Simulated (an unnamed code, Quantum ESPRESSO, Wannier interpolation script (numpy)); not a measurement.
# 1 ML V on Pt(001), 1 substrate layers: anisotropy of the anomalous Hall effect

The moments of 1 ML V on Pt(001), 1 substrate layers are set along different axes. Does the Hall vector follow them, and does its size change?

Main program and level: unnamed code; PBE, plane waves, spinors with spin–orbit coupling; Wannier interpolation.

## Step 1: Starting point

The cell holds 2 atoms: 1 Pt and 1 V. Cell: a = 2.773 Å, b = 2.773 Å, c = 15.894 Å, α = 90.0°, β = 90.0°, γ = 90.0°. pseudomorphic film on a typed substrate lattice, hard-sphere layer spacings, unrelaxed, 14 A of vacuum. Vacuum lies along c.

 

## Step 2: The state with spin–orbit coupling, the unnamed code

Anomalous and spin Hall currents need spin–orbit coupling here, so the states are spinors from the start. The run fixes the density and the energy scale for the windows of the Wannier step. With the coupling on, the direction of the moments lowers the symmetry and decides which components may be finite. A path through the zone is solved too, as a test for the model.

Starting order: parallel moments, majority spin along (0.00, 0.00, 1.00).

Input file input.yaml:

```yaml
crystal:
  lattice:
    - [2.773131, 0.0, 0.0]
    - [0.0, 2.773131, 0.0]
    - [0.0, 0.0, 15.894474]
  atoms:
    - { symbol: Pt, position: [0.0, 0.0, 0.440405], spin: 0.6, spin_axis: [0.0, 0.0, 1.0] }
    - { symbol: V, position: [0.5, 0.5, 0.559595], spin: 1.5, spin_axis: [0.0, 0.0, 1.0] }
kpoints:
  mp_grid: { grid: [8, 8, 1] }
  band_path:
    path: [[0.0, 0.0, 0.0], [0.0, 0.5, 0.0], [0.5, 0.5, 0.0], [0.0, 0.0, 0.0]]
    npoints: 15
scf:
  occupations: { method: fermi_dirac, width: 0.05 }
  n_extra_bands: 23
  max_iter: 120
hamiltonian:
  xc: pbe
  pseudopotentials: { kind: nc_fr }
magnetization:
  noncollinear: true
  spin_orbit: true
basis:
  ecutwfc: 910.0
output:
  write_bands: true
  eigenvalues: true
checkpoint:
  write: ck
```

Run with:

```console
> dft run input.yaml --threads 2 --pin off --max-ram 6144MiB --backend cpu --events-out ev --progress --plain --runs-dir out
```

Numbers of over 12 decimals in the logs are rounded to 6 here.

What it wrote:

```text
Warning: basis.ecutwfc = 910 eV is below the records' recommended 1142.878222 eV, and the density's cutoff is lower with it unless basis.ecutrho_ratio is high enough to keep the records' density cutoff: compare with a run at a higher cutoff
scf.n_extra_bands = 23 over 31 filled bands (N_el = 31.0): the run solves 54 bands
Engine: dft, aarch64-unknown-linux-gnu
Pseudopotentials: kind: nc_fr
[...]
k-point 0: bands = [... 27 lower, -0.0431, 0.1167, 0.6643, 0.6745, 1.0028, 1.0242, 1.8551, 2.2654, ... 19 higher]
  k-point 1: bands = [... 27 lower, 0.1627, 0.5173, 0.6296, 0.6875, 0.8349, 0.9734, 1.6423, 1.8892, ... 19 higher]
  k-point 2: bands = [... 27 lower, 0.0691, 0.2363, 0.2859, 0.8408, 1.0431, 1.2916, 1.8309, 1.9123, ... 19 higher]
  k-point 14: bands = [... 27 lower, 1.5125, 1.8394, 1.8610, 2.0184, 2.2224, 2.3853, 3.2582, 3.5050, ... 19 higher]
[key lines of the parts left out:]
SCF converged after 26 iterations
Magnetization: |M| = 1.3895 μB,  M = (+0.0000, -0.0000, +1.3895) μB
Free energy (F): -5566.210966 eV
Fermi energy:    1.328167 eV
```

Run time: 2.6 min. Hardware: 2 threads of Arm Neoverse V1, shared host; peak memory 1.2 GiB; 5.2 min of CPU time.

Read from the output:

```
Fermi energy  : 1.328 eV
magnetization : 1.390 μB
```

The run ends ferromagnetic; some typed moments changed sign, turned or fell under 0.15 μB.

The cutoff lies under the one recommended for these potentials, to save time; total energies need not be converged at it.

## Step 3: The Wannier set

The dense sums are done on a tight-binding model made from this coarse mesh. The frozen window covers the Fermi energy, where the model has to be best; the outer window reaches high to give the trial orbitals states to project on.

Trial orbitals: Pt 6s, Pt 6p, Pt 5d, V 4s, V 4p and V 3d (36 spinor functions). The windows are counted from the Fermi energy of the run before: outer to 38.0 eV above it, frozen to 3.0 eV.

input.yaml, the sections that differ from step 2:

```yaml
kpoints:
  mp_grid: { grid: [8, 8, 1] }
checkpoint:
  read: ck
  post_process_only: true
output:
  wannier:
    kmesh: [5, 5, 1]
    projections:
      - { species: Pt, l: s, shell: 6 }
      - { species: Pt, l: p, shell: 6 }
      - { species: Pt, l: d, shell: 5 }
      - { species: V, l: s, shell: 4 }
      - { species: V, l: p, shell: 4 }
      - { species: V, l: d, shell: 3 }
    seedname: w
    disentanglement:
      window: [-6.08, 39.33]
      frozen_window: [-6.08, 4.33]
      conv_tol: 1.0e-07
      mix: 1.0
    minimise: true
    conv_tol: 1.0e-05
    max_iter: 1500
    write_tb: true
    ahc: { kmesh: [15, 15, 1], sigma_tolerance_s_per_cm: 25.0 }
# crystal, scf, hamiltonian, magnetization, basis: as in step 2
```

What it wrote:

```text
[...]
Pt: the file doesn't list 6p, so it is added from the neutral free atom
V: the file doesn't list 4p, so it is added from the neutral free atom
[...]
Crystal: 2 atoms, lattice volume = 122.233 Å³
Basis set: ecut = 910 eV, 7623 PW (Γ)
Bands: 54, of which v1, the nominal top of the filled ones, is band 31 counted from 1 (30 counted from 0)
Symmetry: 4 space group operations + 4 with time reversal
[...]
WARN: <dir> 94 periodic images of 94 elements of H(R) lie 4.88e-4 to 1.95e-3 Å beyond their element's nearest image, near the 9.77e-4 Å window within which an element is shared among its images; whether they share it moves the interpolated H(k) by 8.0e-3 eV (Frobenius norm, root mean square over the Brillouin zone); at the model's own mesh points H(k) does not change
[key lines of the parts left out:]
Magnetization: |M| = 1.3895 μB,  M = (+0.0000, -0.0000, +1.3895) μB
Free energy (F): -5566.210966 eV
Fermi energy:    1.328167 eV
```

Wall time 8.3 min (2 threads); peak memory 2.1 GiB; 16 min of CPU time.

This step gave:

```yaml
gauge_invariant_spread: 29.56 Å²
total_spread: 34.49 Å²
line_searches_of_the_spread: 102
subspace_iterations: 1433
mean_miss_of_frozen_states_between_mesh_points: 0.01169 eV
```

## Step 4: Interpolation on dense meshes

Now the model is summed over the zone. Several meshes show the convergence; the finer ones use the symmetry of the state to skip equivalent points.

A script picks the subspace from the projections, lowers the spread by a short descent, and takes spin and orbital operators from the orthonormalised projections. Pairs of states closer than 0.02 eV are damped in the spin and orbital sums (the key broadening serves the optics alone). Meshes are rounded to multiples of the Wannier mesh, and the results are averaged over the point group, which imposes its zeros and equalities. The tops of the windows are set anew from the energies on the Wannier mesh. The cell holds 15.9 Å along the normal, vacuum included. Logs give S/cm of that cell; tables and results give the sheet's conductance, and components with a current or field along the normal have no meaning. The axis is that of the majority spin, which the programs print as a positive magnetization.

Input file berry.in:

```
seed = w
model = projections
fermi_energy = 1.32817
temperature = 100
threads = 2
electrons = 15
moments = -0.000 -0.000 -0.019  0.000 -0.000 1.107
meshes = 60 60 1  125 125 1  190 190 1
reduce_mesh = true
outer_window = -6.08 39.29
frozen_window = -6.08 4.33
subspace_iterations = 15
spread_steps = 150
start = atomic
broadening = 0.2
plane = -0.5 -0.5 -0.0  1 0 0  0 1 0
plane_points = 61
node_window = 0.2
node_mesh = 14
tight_binding_limit = true
bands_file = bands.tsv
path = 0 0 0  0 0.5 0  0.5 0.5 0  0 0 0
check_window = 1.5
```

Run with:

```console
> python berry.py berry.in
```

What it wrote:

```text
Wannier interpolation of Berry-phase quantities

 bands 173, functions 36, k-points 25 (5 5 1), neighbours 6
 states in the outer window: 136 to 156; frozen: 22 to 26
 subspace: Omega_I = 30.2891 A^2 after 15 iterations; least singular value of the projections 8.08e-02; spread descent 55 steps; share on the trial orbitals 0.9592
 total spread 41.8619 A^2
   n      centre (A)                     spread (A^2)
   1    0.0000    0.0000    7.6428     1.2654
   2    0.0000    0.0000    7.6502     1.2697
   3    0.0000    0.0000    5.8290     1.2679
   4    0.0000    0.0000    5.8299     1.3003
   5    0.0000    0.0000    6.5721     1.5272
   6    0.0000    0.0000    6.5740     1.5280
[...]
sums are averaged over 8 operations of the point group (4 with time reversal)
 Fermi level of the model for 15 electrons at 100 K: 1.3668 eV (+39 meV from the typed one)

 bands on the path within 1.5 eV of the Fermi level: miss against the run's own, r.m.s. 12.3 meV, largest 51 meV (926 levels)
 model ready after 9 s

 anomalous Hall conductivity at the Fermi level (S/cm)
   mesh            T = 0: yz          zx          xy    |  T: yz          zx          xy       seconds   points summed
   60   60    1          0.0         0.0       327.6  |         0.0         0.0       203.6       5.1      3600
  125  125    1          0.0         0.0       271.5  |         0.0         0.0       214.4       3.4      2275
  190  190    1          0.0         0.0       267.8  |         0.0         0.0       191.2       7.5      5250
 mesh 60 60 1: spin Hall z:xy x:yz y:zx    -164.8      22.5     102.4; orbital     833.7    -226.5     449.8; Nernst   0.000   0.000  -1.609
 mesh 125 125 1: spin Hall z:xy x:yz y:zx    -158.4      22.1      99.1; orbital     828.9    -226.5     416.3; Nernst   0.000   0.000  -1.933
 mesh 190 190 1: spin Hall z:xy x:yz y:zx    -157.8      22.1      99.7; orbital     831.2    -226.3     418.4; Nernst   0.000   0.000  -2.227
 without the off-diagonal position elements, mesh 125 125 1, at T:         0.0         0.0       211.7
 largest part removed by the averaging on the shifted mesh 60 60 1 (noise of model and mesh): ahc 3, shc 54, ohc 256

 at the Fermi level, T = 100 K: states below 15.000, density of states 4.294 /eV a cell
 anomalous Nernst conductivity yz zx xy (A/(m K)):     0.000     0.000    -2.227
 plasma energies xx yy zz (eV):    2.616    2.616    0.000
 spin moment of the model (muB):    0.000    0.000    1.371
 orbital moment about the atoms (muB):   0.0000   0.0000  -0.0774
 spin Hall conductivity ((hbar/e) S/cm); rows current, columns field
   x         0.0        0.0        0.0
             0.0        0.0       22.1
             0.0      -99.7        0.0
   y         0.0        0.0      -22.1
             0.0        0.0        0.0
            99.7        0.0        0.0
   z         0.0     -157.8        0.0
           157.8        0.0        0.0
             0.0        0.0        0.0
 orbital (atom-centred) Hall conductivity ((hbar/e) S/cm); rows current, columns field
   x         0.0        0.0        0.0
             0.0        0.0     -226.3
             0.0     -418.4        0.0
   y         0.0        0.0      226.3
             0.0        0.0        0.0
           418.4        0.0        0.0
   z         0.0      831.2        0.0
          -831.2        0.0        0.0
             0.0        0.0        0.0
 Berry curvature dipole D_ab:   0.0000   0.0021   0.0000  -0.0021   0.0000   0.0000   0.0000   0.0000   0.0000

[...]
curvature map on 61 x 61 points: largest |Omega| x y z (A^2)       47.7       47.7      390.7

 touching points of neighbouring bands within 0.2 eV: 0 found (1 s; the search isn't exhaustive)
    k (fractional)              lower band  E-EF (eV)  Chern number

 done after 32 s
```

It took 32 s on 2 threads; peak memory 0.38 GiB.

Counting electrons on the dense mesh moves the Fermi energy by +39 meV from the typed one; the mesh and smearing of the self-consistent run and the miss of the model all enter. All sums of the script use the moved value.

The model follows the run's bands within 1.5 eV of the Fermi energy to 12 meV r.m.s. and 51 meV at worst, inside the 50 and 400 meV that were set as limits.

On the meshes from coarse to fine the Hall conductance at 100 K reads 0.835, 0.879 and 0.785 e²/h. The last step changes it by about 12 %, so the sum is not converged.

On the meshes from coarse to fine the spin Hall component z:xy at 100 K reads -0.676, -0.650 and -0.647 (hbar/e) e²/h. The last step changes it by under 1 %, so at the Fermi energy the sum has settled for this model.

T = 100 K, mesh [190, 190, 1]. Anomalous Hall conductivity, xy against shift of the Fermi energy, zero at the neutral filling:

| shift of the Fermi energy (eV) | anomalous Hall conductivity, xy (e²/h) |
| --- | --- |
| -1.50 | -0.321 |
| -1.40 | 1.69 |
| -1.35 | 2.66 |
| -1.25 | 0.046 |
| -1.20 | -0.414 |
| -1.10 | -1.59 |
| -1.00 | -0.181 |
| -0.95 | 0.321 |
| -0.85 | 1.75 |
| -0.75 | 2.30 |
| -0.70 | -0.009 |
| -0.60 | -1.03 |
| -0.55 | -0.021 |
| -0.45 | -0.542 |
| -0.35 | 0.221 |
| -0.30 | 0.811 |
| -0.20 | 0.098 |
| -0.10 | -0.09 |
| -0.05 | -0.371 |
| 0.00 | 0.784 |
| 0.05 | 0.424 |
| 0.10 | 1.15 |
| 0.20 | 0.112 |
| 0.30 | 0.391 |
| 0.35 | -0.711 |
| 0.45 | 0.248 |
| 0.55 | -0.846 |
| 0.60 | -0.541 |
| 0.70 | 0.237 |
| 0.75 | -0.892 |
| 0.85 | -4.32 |
| 0.95 | -4.87 |
| 1.00 | -3.57 |
| 1.10 | -3.74 |
| 1.20 | -1.71 |
| 1.25 | -1.13 |
| 1.35 | -0.719 |
| 1.40 | -0.779 |
| 1.50 | -1.94 |

T = 100 K, mesh [190, 190, 1]. Table of spin Hall conductivity, z:xy by shift of the Fermi energy, zero at the neutral filling:

| shift of the Fermi energy (eV) | spin Hall conductivity, z:xy ((hbar/e) e²/h) |
| --- | --- |
| -1.50 | -0.394 |
| -1.35 | -1.65 |
| -1.20 | -0.253 |
| -1.05 | 0.284 |
| -0.95 | -0.019 |
| -0.80 | -0.238 |
| -0.65 | -0.258 |
| -0.50 | -0.34 |
| -0.35 | 0.167 |
| -0.20 | 0.154 |
| -0.05 | -0.644 |
| 0.00 | -0.647 |
| 0.05 | -0.676 |
| 0.20 | 0.668 |
| 0.35 | 0.489 |
| 0.50 | 0.301 |
| 0.65 | 0.744 |
| 0.80 | -0.311 |
| 0.95 | 1.77 |
| 1.05 | 1.56 |
| 1.20 | 0.786 |
| 1.35 | 0.332 |
| 1.50 | -0.342 |

## Step 5: SCF on spinors, the unnamed code

The moments are set along another axis, and the chain is run anew.

Starting order: parallel moments, majority spin along (1.00, 0.00, 0.00).

input.yaml, the sections that differ from step 3:

```yaml
crystal:
  lattice:
    - [2.773131, 0.0, 0.0]
    - [0.0, 2.773131, 0.0]
    - [0.0, 0.0, 15.894474]
  atoms:
    - { symbol: Pt, position: [0.0, 0.0, 0.440405], spin: 0.6, spin_axis: [1.0, 0.0, 0.0] }
    - { symbol: V, position: [0.5, 0.5, 0.559595], spin: 1.5, spin_axis: [1.0, 0.0, 0.0] }
kpoints:
  mp_grid: { grid: [8, 8, 1] }
  band_path:
    path: [[0.0, 0.0, 0.0], [0.0, 0.5, 0.0], [0.5, 0.5, 0.0], [0.0, 0.0, 0.0]]
    npoints: 15
output:
  write_bands: true
  eigenvalues: true
checkpoint:
  write: ck
# scf, hamiltonian, magnetization, basis: as in step 3
```

Run with:

```console
> dft run input.yaml --threads 2 --pin off --max-ram 6144MiB --backend cpu --events-out ev --progress --plain --runs-dir out
```

What it wrote:

```text
[...]
Crystal: 2 atoms, lattice volume = 122.233 Å³
Basis set: ecut = 910 eV, 7623 PW (Γ)
Bands: 54, of which v1, the nominal top of the filled ones, is band 31 counted from 1 (30 counted from 0)
Symmetry: 2 space group operations + 2 with time reversal
[...]
k-points: 40 of 64
Projection manifold: j_resolved (fully-relativistic pseudo-atomic orbitals)
[...]
k-point 0: bands = [... 27 lower, -0.0514, 0.1343, 0.6612, 0.6893, 1.0014, 1.0296, 1.8609, 2.3233, ... 19 higher]
  k-point 1: bands = [... 27 lower, 0.1221, 0.5995, 0.6760, 0.6817, 0.8196, 1.0034, 1.7036, 1.8731, ... 19 higher]
  k-point 2: bands = [... 27 lower, 0.0948, 0.2489, 0.2738, 0.9204, 1.0669, 1.2962, 1.8728, 1.8769, ... 19 higher]
  k-point 39: bands = [... 27 lower, 0.6498, 1.0058, 1.1180, 1.4897, 1.5388, 1.8888, 1.9145, 2.2172, ... 19 higher]
[key lines of the parts left out:]
SCF converged after 25 iterations
Magnetization: |M| = 1.4126 μB,  M = (+1.4126, +0.0000, +0.0000) μB
Free energy (F): -5566.210139 eV
Fermi energy:    1.329207 eV
```

It took 5.3 min on 2 threads; peak memory 1.5 GiB; 11 min of CPU time.

Numbers from this step:

* Fermi energy: 1.329 eV
* magnetization: 1.413 μB

The run ends ferromagnetic; some typed moments changed sign, turned or fell under 0.15 μB.

(Continued in part 2 of 2.)

[Logs and program files are shortened in this print: banners, set-up blocks, solver, clock and traceback lines can be left out without a mark of their own.]

[Logs are printed without paths, hosts, clocks, repeated set-up lines and the standing remarks that a program may print on its own settings, such as how far it seeks lower states.]

[Hosts, paths, dates, database ids (printed as entryN), source tags and the programs' standing remarks are cut or masked in the printed files.]

[Where a cell is said to come from a database of computed structures, the database is the Materials Project.]

[Lattice constants of own cells that a recipe calls measured were typed without a cited source.]

[This study's Quantum ESPRESSO runs used version 7.5.]
